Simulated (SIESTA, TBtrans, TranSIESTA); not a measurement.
# Green-function transport: Pb chain with one bond drawn out by 0.5 Å, part 3 of 4

Wanted: T(E) and the current-voltage curve of Pb chain with one bond drawn out by 0.5 Å. The current runs along the third cell vector; the first and last atoms are layers of the leads.

SIESTA 5.4.2, TranSIESTA 5.4.2 and TBtrans 5.4.2; PBEsol, numerical atomic orbitals (DZP), PseudoDojo norm-conserving files converted to PSML; Green functions with half-infinite leads (the session's first sound run).

So far, transmission at the Fermi level: step 4 (transmission at zero bias, case first run) 2.61. Also open channels of the lead: step 4 3.00.

## 6. Transmission and current under bias, bias 0.25 V

This step: PBEsol, numerical atomic orbitals (DZP), PseudoDojo norm-conserving files converted to PSML; open system by non-equilibrium Green functions (TBtrans 5.4.2).

The transmission is formed anew from the Hamiltonian under bias, and the current is its integral weighted by the difference of the leads' Fermi functions.

Input file TBT.fdf:

```
TS.Voltage 0.25 eV
%block TBT.k
  1 0 0 0.0
  0 1 0 0.0
  0 0 1 0.0
%endblock TBT.k
%block TBT.Contour.line
  from -2.0125 eV to 2.0125 eV
  delta 0.025 eV
  method mid-rule
%endblock TBT.Contour.line
TBT.T.Bulk true
TBT.DOS.Gf true
TBT.T.Eig 3
TBT.Elecs.Eta 0.0001 eV
TBT.DOS.A true
TBT.Current.Orb true
%include DEV.fdf
```

Started as:

```
$ OMP_NUM_THREADS=1 mpirun -n 2 tbtrans TBT.fdf > main.tbt0.25.out
```

Output:

```text
[set-up: chosen lines alone; mixer, timer, moment and ruler lines and repeats of a warning are left out throughout]
                           *  WELCOME TO TBtrans  *
reinit: Reading from file TBT.fdf
reinit: System Label: DEV
tbt: Number of transport k-points = 1
tbt: Electronic temperature (reference)             =  300.0000 K
tbt: Voltage                                        =    0.2500 Volts
tbt:           >> Electrodes <<
tbt: >> Left
tbt:   Chemical shift                               =    0.125000 eV
tbt:   Electronic temperature                       =  300.000000 K
tbt:   Electrode self-energy imaginary Eta          =  0.1000E-03 eV
tbt: >> Right
tbt:   Chemical shift                               =   -0.125000 eV
tbt:   Electronic temperature                       =  300.000000 K
tbt:   Electrode self-energy imaginary Eta          =  0.1000E-03 eV
ts:              >> TBtrans contour <<
 Left principal cell is perfect!
 Right principal cell is perfect!
Region (4): [A]-device
  [ 4 -- 7 ]
  [ 1 -- 3 ]
  [ 4 -- 5 ]
  [ 8 -- 10 ]
  [ 6 -- 7 ]
Region (3): [TRI] device region
tbt: [memory] sum of electrode and sparse: 717.188 kB
tbt: Estimated file size of DEV.TBT.nc: 2.699 MB
[...]
Currents (ensure entire Fermi function window):
Left -> Right, V [V] / I [A]: 0.250000     V / 0.250381E-04 A
Left -> Right, V [V] / P [W]: 0.250000     V / -.314233E-05 W
```

It took 2.3 s on 2 MPI ranks of Arm Neoverse V1, shared host; peak memory 0.18 GiB.

This step gave:

| Property | Result |
| --- | --- |
| transmission at the Fermi level | 2.590 |
| current | 5.01e-5 A, both spins |

One spin; bias 0.25 V. The transmission by energy, zero at the mean Fermi level:

energy (eV), transmission and a bar from the least value:
```
   -2.000       0.83 
   -1.800       0.86 #
   -1.600       0.88 #
   -1.400       0.90 #
   -1.200       0.91 #
   -1.000       0.91 #
   -0.800       0.92 ##
   -0.600       0.92 ##
   -0.400       2.44 ###########################
   -0.200       2.59 ##############################
   -0.100       2.60 ##############################
    0.000       2.59 ##############################
    0.200       2.53 #############################
    0.400       2.46 ############################
    0.600       2.39 ##########################
    0.800       2.34 ##########################
    1.000       2.30 #########################
    1.200       2.27 ########################
    1.400       2.25 ########################
    1.600       2.24 ########################
    1.800       2.23 ########################
    2.000       2.22 ########################
```

The current is 50.1 μA for both spins, so I/V is 2.59 G0. TBtrans prints one spin, half of that. By hand: Landauer's sum over the window from -0.125 to 0.125 eV: T at five even points is 2.60, 2.60, 2.59, 2.58, 2.56, Simpson's rule gives a mean of 2.59, and I ≈ 77.48 µS × 2.59 × 0.25 V = 50.1 μA, with sharp Fermi edges.

## 7. The open system under bias, bias 0.5 V

This step: PBEsol, numerical atomic orbitals (DZP), PseudoDojo norm-conserving files converted to PSML; open system by non-equilibrium Green functions (TranSIESTA 5.4.2).

The bias moves on to 0.5 V from the last converged density.

Input file DEV.fdf:

```
SystemLabel DEV
NumberOfAtoms 10
NumberOfSpecies 1
%block ChemicalSpeciesLabel
  1 82 Pb
%endblock ChemicalSpeciesLabel
LatticeConstant 1.0 Ang
%block LatticeVectors
  9.000000 0.000000 0.000000
  0.000000 9.000000 0.000000
  0.000000 0.000000 29.500000
%endblock LatticeVectors
AtomicCoordinatesFormat Ang
%block AtomicCoordinatesAndAtomicSpecies
  4.500000 4.500000 1.450000 1
  4.500000 4.500000 4.350000 1
  4.500000 4.500000 7.250000 1
  4.500000 4.500000 10.150000 1
  4.500000 4.500000 13.050000 1
  4.500000 4.500000 16.450000 1
  4.500000 4.500000 19.350000 1
  4.500000 4.500000 22.250000 1
  4.500000 4.500000 25.150000 1
  4.500000 4.500000 28.050000 1
%endblock AtomicCoordinatesAndAtomicSpecies
XC.Functional GGA
XC.Authors PBEsol
PAO.BasisSize DZP
PAO.EnergyShift 0.01 Ry
PAO.SplitNorm 0.15
Mesh.Cutoff 250 Ry
ElectronicTemperature 300 K
Spin non-polarized
MaxSCFIterations 120
SCF.MustConverge true
SCF.DM.Tolerance 0.002
SCF.H.Tolerance 0.03 eV
TS.SCF.DM.Tolerance 0.0001
TS.SCF.H.Tolerance 3.675e-04 Ry
SCF.Mixer.Method Pulay
SCF.Mixer.Weight 0.1
SCF.Mixer.History 4
WriteMullikenPop 1
%block kgrid.MonkhorstPack
  1 0 0 0.0
  0 1 0 0.0
  0 0 6 0.0
%endblock kgrid.MonkhorstPack
%block TS.Elecs
  Left
  Right
%endblock TS.Elecs
%block TS.Elec.Left
  HS ELEC.TSHS
  DM-init bulk
  chemical-potential Left
  semi-inf-direction -A3
  electrode-position 1
  bulk true
  Eta 0.0001 eV
  Out-of-core true
  tbt.Out-of-core false
%endblock TS.Elec.Left
%block TS.Elec.Right
  HS ELEC.TSHS
  DM-init bulk
  chemical-potential Right
  semi-inf-direction +A3
  electrode-position end -1
  bulk true
  Eta 0.0001 eV
  Out-of-core true
  tbt.Out-of-core false
%endblock TS.Elec.Right
%block TS.ChemPots
  Left
  Right
%endblock TS.ChemPots
%block TS.ChemPot.Left
  mu V/2
  contour.eq
    begin
      C-Left
      T-Left
    end
%endblock TS.ChemPot.Left
%block TS.Contour.C-Left
  part circle
  from -40.0 eV + V/2 to -10 kT + V/2
  points 25
  method g-legendre
%endblock TS.Contour.C-Left
%block TS.Contour.T-Left
  part tail
  from prev to inf
  points 10
  method g-fermi
%endblock TS.Contour.T-Left
%block TS.ChemPot.Right
  mu -V/2
  contour.eq
    begin
      C-Right
      T-Right
    end
%endblock TS.ChemPot.Right
%block TS.Contour.C-Right
  part circle
  from -40.0 eV - V/2 to -10 kT - V/2
  points 25
  method g-legendre
%endblock TS.Contour.C-Right
%block TS.Contour.T-Right
  part tail
  from prev to inf
  points 10
  method g-fermi
%endblock TS.Contour.T-Right
TS.Elecs.Neglect.Principal true
TS.Contours.Eq.Pole 2.5 eV
%block TS.Contours.nEq
  neq
%endblock TS.Contours.nEq
%block TS.Contour.nEq.neq
  part line
  from -|V|/2 - 5 kT to |V|/2 + 5 kT
  delta 0.02 eV
  method mid-rule
%endblock TS.Contour.nEq.neq
SaveElectrostaticPotential true
DM.UseSaveDM true
SolutionMethod transiesta
TS.Voltage 0.5 eV
TS.SCF.dQ.Converge false
TS.Contours.nEq.Eta 0.005 eV
```

Started as:

```
$ OMP_NUM_THREADS=1 mpirun -n 2 siesta DEV.fdf > main.scf0.5.out
```

Output:

```text
[...]
initatomlists: Number of atoms, orbitals, and projectors:     10   180   180
siesta: k-grid: Number of k-points = 4
ts: Voltage                                         =    0.5000 Volts
Attempting to read DM, EDM from TSDE file... Succeeded...
InitMesh: MESH = 90 x 90 x 288 = 2332800
[...]
iscf     Eharris(eV)        E_KS(eV)     FreeEng(eV)     dDmax    Ef(eV) dHmax(eV)
[...]
ts-scf:   10   -22383.781104   -22383.780199   -22383.780199  0.000482 -3.914041  0.009646
ts-q:    55.097    41.099     0.867    41.099     0.926 -0.109E-01
[...]
ts-q:    55.097    41.099     0.867    41.099     0.926 -0.111E-01
ts-scf:   13   -22383.774387   -22383.774312   -22383.774312  0.000037 -3.914041  0.001622
[...]
SCF Convergence by DM+H criterion
max |DM_out - DM_in|         :     0.0000365649
max |H_out - H_in|      (eV) :     0.0016217946
     Q(TS) - Q(dev)          :    -0.0111121602
SCF cycle converged after 13 iterations
Total charge                  [Q]  :    139.98889
Excess charge                [dQ]  : -1.11122E-02
siesta:         Total =  -19094.016662
siesta:         Fermi =      -3.914041
dhscf: Vacuum level (max, mean) =    0.248921   -0.040373 eV
Job completed
```

Run time: 27 s. Hardware: 2 MPI ranks; peak memory 0.7 GiB.

Electrostatic, mean over the points within 1.5 Å of the atoms' projections. Potential energy less that at 0 V, bias 0.5 V against z:

z (Å), potential energy less that at 0 V, bias 0.5 V (eV) and a bar from the least value:
```
        0      0.250 ##############################
        1      0.237 #############################
        2      0.224 ############################
        3      0.211 ############################
        4      0.198 ###########################
        5      0.189 ##########################
        6      0.188 ##########################
        7      0.213 ############################
        8      0.214 ############################
        9      0.092 ####################
       10      0.018 ################
       11      0.038 #################
       12      0.109 #####################
       13      0.115 ######################
       14      0.052 ##################
       15     -0.058 ###########
       16     -0.132 #######
       17     -0.140 ######
       18     -0.113 ########
       19     -0.079 ##########
       20     -0.117 ########
       21     -0.208 ##
       22     -0.246 
       23     -0.216 ##
       24     -0.205 ##
       25     -0.207 ##
       26     -0.214 ##
       27     -0.223 #
       28     -0.234 #
       29     -0.246
```

The open region is not held to a fixed charge; it ends 0.011 electron under neutrality, which is small. Over a third of the bias falls in the electrode layers or within 2 Å of them; a longer scattering region was not tried.

## 8. Transmission and current under bias, bias 0.5 V

This step: PBEsol, numerical atomic orbitals (DZP), PseudoDojo norm-conserving files converted to PSML; open system by non-equilibrium Green functions (TBtrans 5.4.2).

TBT.fdf: that of step 6 with these lines changed.

```diff
@@ -1,2 +1,2 @@
-TS.Voltage 0.25 eV
+TS.Voltage 0.5 eV
 %block TBT.k
```

Started as:

```
$ OMP_NUM_THREADS=1 mpirun -n 2 tbtrans TBT.fdf > main.tbt0.5.out
```

Output:

```text
[set-up: chosen lines alone; mixer, timer, moment and ruler lines and repeats of a warning are left out throughout]
                           *  WELCOME TO TBtrans  *
reinit: Reading from file TBT.fdf
reinit: System Label: DEV
tbt: Number of transport k-points = 1
tbt: Electronic temperature (reference)             =  300.0000 K
tbt: Voltage                                        =    0.5000 Volts
tbt:           >> Electrodes <<
tbt: >> Left
tbt:   Chemical shift                               =    0.250000 eV
tbt:   Electronic temperature                       =  300.000000 K
[...]
tbt:   Chemical shift                               =   -0.250000 eV
tbt:   Electronic temperature                       =  300.000000 K
tbt:   Electrode self-energy imaginary Eta          =  0.1000E-03 eV
ts:              >> TBtrans contour <<
 Left principal cell is perfect!
 Right principal cell is perfect!
Region (4): [A]-device
  [ 4 -- 7 ]
  [ 1 -- 3 ]
  [ 4 -- 5 ]
  [ 8 -- 10 ]
  [ 6 -- 7 ]
Region (3): [TRI] device region
tbt: [memory] sum of electrode and sparse: 717.188 kB
tbt: Estimated file size of DEV.TBT.nc: 2.699 MB
[...]
Currents (ensure entire Fermi function window):
Left -> Right, V [V] / I [A]: 0.500000     V / 0.487227E-04 A
Left -> Right, V [V] / P [W]: 0.500000     V / -.123319E-04 W
```

Wall time 2.3 s (2 MPI ranks); peak memory 0.19 GiB.

One spin; bias 0.5 V. The transmission by energy, zero at the mean Fermi level:

| energy (eV) | transmission |
| --- | --- |
| -2.000 | 0.845 |
| -1.900 | 0.867 |
| -1.800 | 0.880 |
| -1.700 | 0.889 |
| -1.600 | 0.896 |
| -1.500 | 0.901 |
| -1.400 | 0.905 |
| -1.300 | 0.909 |
| -1.200 | 0.912 |
| -1.100 | 0.914 |
| -1.000 | 0.917 |
| -0.900 | 0.919 |
| -0.800 | 0.921 |
| -0.700 | 0.922 |
| -0.600 | 0.924 |
| -0.500 | 0.926 |
| -0.425 | 2.92 |
| -0.400 | 2.81 |
| -0.300 | 2.62 |
| -0.200 | 2.58 |
| -0.100 | 2.55 |
| 0.000 | 2.52 |
| 0.100 | 2.48 |
| 0.200 | 2.45 |
| 0.300 | 2.42 |
| 0.400 | 2.39 |
| 0.500 | 2.37 |
| 0.600 | 2.35 |
| 0.700 | 2.34 |
| 0.800 | 2.33 |
| 0.900 | 2.32 |
| 1.000 | 2.31 |
| 1.100 | 2.30 |
| 1.200 | 2.29 |
| 1.300 | 2.29 |
| 1.400 | 2.28 |
| 1.500 | 2.27 |
| 1.600 | 2.27 |
| 1.700 | 2.26 |
| 1.800 | 2.25 |
| 1.900 | 2.25 |
| 2.000 | 2.24 |

The current is 97.4 μA for both spins, so I/V is 2.52 G0. TBtrans prints one spin, half of that.

## 9. Self-consistent junction under bias, bias 0.75 V

This step: PBEsol, numerical atomic orbitals (DZP), PseudoDojo norm-conserving files converted to PSML; open system by non-equilibrium Green functions (TranSIESTA 5.4.2).

The bias moves on to 0.75 V from the last converged density.

DEV.fdf: that of step 7 with these lines changed.

```diff
@@ -132,3 +132,3 @@
 SolutionMethod transiesta
-TS.Voltage 0.5 eV
+TS.Voltage 0.75 eV
 TS.SCF.dQ.Converge false
```

Started as:

```
$ OMP_NUM_THREADS=1 mpirun -n 2 siesta DEV.fdf > main.scf0.75.out
```

Output:

```text
[...]
initatomlists: Number of atoms, orbitals, and projectors:     10   180   180
siesta: k-grid: Number of k-points = 4
ts: Voltage                                         =    0.7500 Volts
Attempting to read DM, EDM from TSDE file... Succeeded...
InitMesh: MESH = 90 x 90 x 288 = 2332800
[...]
iscf     Eharris(eV)        E_KS(eV)     FreeEng(eV)     dDmax    Ef(eV) dHmax(eV)
[...]
ts-scf:   13   -22383.616110   -22383.618762   -22383.618762  0.000833 -3.914041  0.007810
ts-q:    55.138    41.099     0.799    41.099     0.917 -0.475E-01
[...]
ts-q:    55.138    41.099     0.799    41.099     0.916 -0.476E-01
ts-scf:   16   -22383.613307   -22383.612768   -22383.612768  0.000051 -3.914041  0.002919
[...]
SCF Convergence by DM+H criterion
max |DM_out - DM_in|         :     0.0000505610
max |H_out - H_in|      (eV) :     0.0029194398
     Q(TS) - Q(dev)          :    -0.0475758966
SCF cycle converged after 16 iterations
Total charge                  [Q]  :    139.95242
Excess charge                [dQ]  : -4.75759E-02
siesta:         Total =  -19093.855119
siesta:         Fermi =      -3.914041
dhscf: Vacuum level (max, mean) =    0.373904   -0.099855 eV
Job completed
```

Wall time 29 s (2 MPI ranks); peak memory 0.7 GiB.

Electrostatic, mean over the points within 1.5 Å of the atoms' projections. Potential energy less that at 0 V, bias 0.75 V against z:

| z (Å) | potential energy less that at 0 V, bias 0.75 V (eV) |
| --- | --- |
| 0 | 0.375 |
| 1 | 0.349 |
| 2 | 0.320 |
| 3 | 0.289 |
| 4 | 0.258 |
| 5 | 0.231 |
| 6 | 0.221 |
| 7 | 0.268 |
| 8 | 0.256 |
| 9 | -0.0384 |
| 10 | -0.227 |
| 11 | -0.108 |
| 12 | 0.0954 |
| 13 | 0.128 |
| 14 | 0.0522 |
| 15 | -0.128 |
| 16 | -0.266 |
| 17 | -0.287 |
| 18 | -0.245 |
| 19 | -0.222 |
| 20 | -0.253 |
| 21 | -0.336 |
| 22 | -0.373 |
| 23 | -0.332 |
| 24 | -0.311 |
| 25 | -0.309 |
| 26 | -0.315 |
| 27 | -0.328 |
| 28 | -0.345 |
| 29 | -0.366 |

The open region is not held to a fixed charge; it ends 0.048 electron under neutrality, which can shift levels. Over a third of the bias falls in the electrode layers or within 2 Å of them; a longer scattering region was not tried.

## 10. Transmission and current under bias, bias 0.75 V

This step: PBEsol, numerical atomic orbitals (DZP), PseudoDojo norm-conserving files converted to PSML; open system by non-equilibrium Green functions (TBtrans 5.4.2).

TBT.fdf: that of step 8 with these lines changed.

```diff
@@ -1,2 +1,2 @@
-TS.Voltage 0.5 eV
+TS.Voltage 0.75 eV
 %block TBT.k
```

Started as:

```
$ OMP_NUM_THREADS=1 mpirun -n 2 tbtrans TBT.fdf > main.tbt0.75.out
```

Output:

```text
[set-up: chosen lines alone; mixer, timer, moment and ruler lines and repeats of a warning are left out throughout]
                           *  WELCOME TO TBtrans  *
reinit: Reading from file TBT.fdf
reinit: System Label: DEV
tbt: Number of transport k-points = 1
tbt: Electronic temperature (reference)             =  300.0000 K
tbt: Voltage                                        =    0.7500 Volts
tbt:           >> Electrodes <<
tbt: >> Left
tbt:   Chemical shift                               =    0.375000 eV
tbt:   Electronic temperature                       =  300.000000 K
[...]
tbt:   Chemical shift                               =   -0.375000 eV
tbt:   Electronic temperature                       =  300.000000 K
tbt:   Electrode self-energy imaginary Eta          =  0.1000E-03 eV
ts:              >> TBtrans contour <<
 Left principal cell is perfect!
 Right principal cell is perfect!
Region (4): [A]-device
  [ 4 -- 7 ]
  [ 1 -- 3 ]
  [ 4 -- 5 ]
  [ 8 -- 10 ]
  [ 6 -- 7 ]
Region (3): [TRI] device region
tbt: [memory] sum of electrode and sparse: 717.188 kB
tbt: Estimated file size of DEV.TBT.nc: 2.699 MB
[...]
Currents (ensure entire Fermi function window):
Left -> Right, V [V] / I [A]: 0.750000     V / 0.573951E-04 A
Left -> Right, V [V] / P [W]: 0.750000     V / -.200148E-04 W
```

It took 2.3 s on 2 MPI ranks; peak memory 0.19 GiB.

One spin; bias 0.75 V. Table of transmission by energy, zero at the mean Fermi level:

| energy (eV) | transmission |
| --- | --- |
| -2.000 | 0.927 |
| -1.800 | 0.938 |
| -1.600 | 0.930 |
| -1.400 | 0.923 |
| -1.200 | 0.919 |
| -1.000 | 0.917 |
| -0.800 | 0.917 |
| -0.600 | 0.917 |
| -0.400 | 0.923 |
| -0.200 | 2.03 |
| 0.000 | 2.10 |
| 0.200 | 2.13 |
| 0.400 | 2.20 |
| 0.600 | 2.30 |
| 0.800 | 2.38 |
| 1.000 | 2.43 |
| 1.100 | 2.44 |
| 1.200 | 2.44 |
| 1.400 | 2.40 |
| 1.600 | 2.34 |
| 1.800 | 2.27 |
| 2.000 | 2.20 |

The current is 115 μA for both spins, so I/V is 1.98 G0. TBtrans prints one spin, half of that. By hand: Landauer's sum over the window from -0.375 to 0.375 eV: T at five even points is 0.922, 2.04, 2.10, 2.13, 2.19, Simpson's rule gives a mean of 2.00, and I ≈ 77.48 µS × 2.00 × 0.75 V = 116 μA, with sharp Fermi edges.

## 11. Transmission and current under bias, bias 1 V

The self-consistent run for this step, of the same form as before, is left out; it ended after 17 cycles with 0.083 electron out of balance. Its potential overshoots the leads' levels.

TBT.fdf: that of step 10 with these lines changed.

```diff
@@ -1,2 +1,2 @@
-TS.Voltage 0.75 eV
+TS.Voltage 1.0 eV
 %block TBT.k
```

Started as:

```
$ OMP_NUM_THREADS=1 mpirun -n 2 tbtrans TBT.fdf > main.tbt1.out
```

Output:

```text
[set-up: chosen lines alone; mixer, timer, moment and ruler lines and repeats of a warning are left out throughout]
                           *  WELCOME TO TBtrans  *
reinit: Reading from file TBT.fdf
reinit: System Label: DEV
tbt: Number of transport k-points = 1
tbt: Electronic temperature (reference)             =  300.0000 K
tbt: Voltage                                        =    1.0000 Volts
tbt:           >> Electrodes <<
tbt: >> Left
tbt:   Chemical shift                               =    0.500000 eV
tbt:   Electronic temperature                       =  300.000000 K
[...]
tbt:   Chemical shift                               =   -0.500000 eV
tbt:   Electronic temperature                       =  300.000000 K
tbt:   Electrode self-energy imaginary Eta          =  0.1000E-03 eV
ts:              >> TBtrans contour <<
 Left principal cell is perfect!
 Right principal cell is perfect!
Region (4): [A]-device
  [ 4 -- 7 ]
  [ 1 -- 3 ]
  [ 4 -- 5 ]
  [ 8 -- 10 ]
  [ 6 -- 7 ]
Region (3): [TRI] device region
tbt: [memory] sum of electrode and sparse: 717.188 kB
tbt: Estimated file size of DEV.TBT.nc: 2.699 MB
[...]
Currents (ensure entire Fermi function window):
Left -> Right, V [V] / I [A]:  1.00000     V / 0.591200E-04 A
Left -> Right, V [V] / P [W]:  1.00000     V / -.243117E-04 W
```

Run time: 2.3 s. Hardware: 2 MPI ranks; peak memory 0.19 GiB.

One spin; bias 1 V. Table of transmission by energy, zero at the mean Fermi level:

| energy (eV) | transmission |
| --- | --- |
| -2.000 | 0.761 |
| -1.900 | 0.999 |
| -1.800 | 0.989 |
| -1.700 | 0.970 |
| -1.600 | 0.954 |
| -1.500 | 0.941 |
| -1.400 | 0.931 |
| -1.300 | 0.923 |
| -1.200 | 0.917 |
| -1.100 | 0.913 |
| -1.000 | 0.909 |
| -0.900 | 0.906 |
| -0.800 | 0.904 |
| -0.700 | 0.903 |
| -0.600 | 0.902 |
| -0.500 | 0.903 |
| -0.400 | 0.901 |
| -0.300 | 0.901 |
| -0.200 | 0.902 |
| -0.100 | 1.48 |
| 0.000 | 1.65 |
| 0.100 | 1.77 |
| 0.200 | 1.88 |
| 0.300 | 1.99 |
| 0.400 | 2.11 |
| 0.500 | 2.23 |
| 0.600 | 2.35 |
| 0.700 | 2.45 |
| 0.800 | 2.53 |
| 0.900 | 2.58 |
| 1.000 | 2.59 |
| 1.100 | 2.58 |
| 1.200 | 2.54 |
| 1.300 | 2.48 |
| 1.400 | 2.42 |
| 1.500 | 2.35 |
| 1.600 | 2.28 |
| 1.700 | 2.21 |
| 1.800 | 2.15 |
| 1.900 | 2.08 |
| 2.000 | 2.01 |

The current is 118 μA for both spins, so I/V is 1.53 G0. TBtrans prints one spin, half of that. It rests on the potential of the step before, which overshoots the leads' levels, so it shares that doubt. By hand: Landauer's sum over the window from -0.5 to 0.5 eV: T at five even points is 0.903, 0.901, 1.65, 1.94, 2.23, Simpson's rule gives a mean of 1.48, and I ≈ 77.48 µS × 1.48 × 1 V = 115 μA, with sharp Fermi edges.

(Continued in part 4 of 4.)

[Logs are printed without paths, hosts, clocks, repeated set-up lines and the standing remarks that a program may print on its own settings, such as how far it seeks lower states.]

[Hosts, paths, dates, database ids (printed as entryN), source tags and the programs' standing remarks are cut or masked in the printed files.]

[The hand estimate by Mott's formula is printed only where it lies within 25 % of the full integral.]
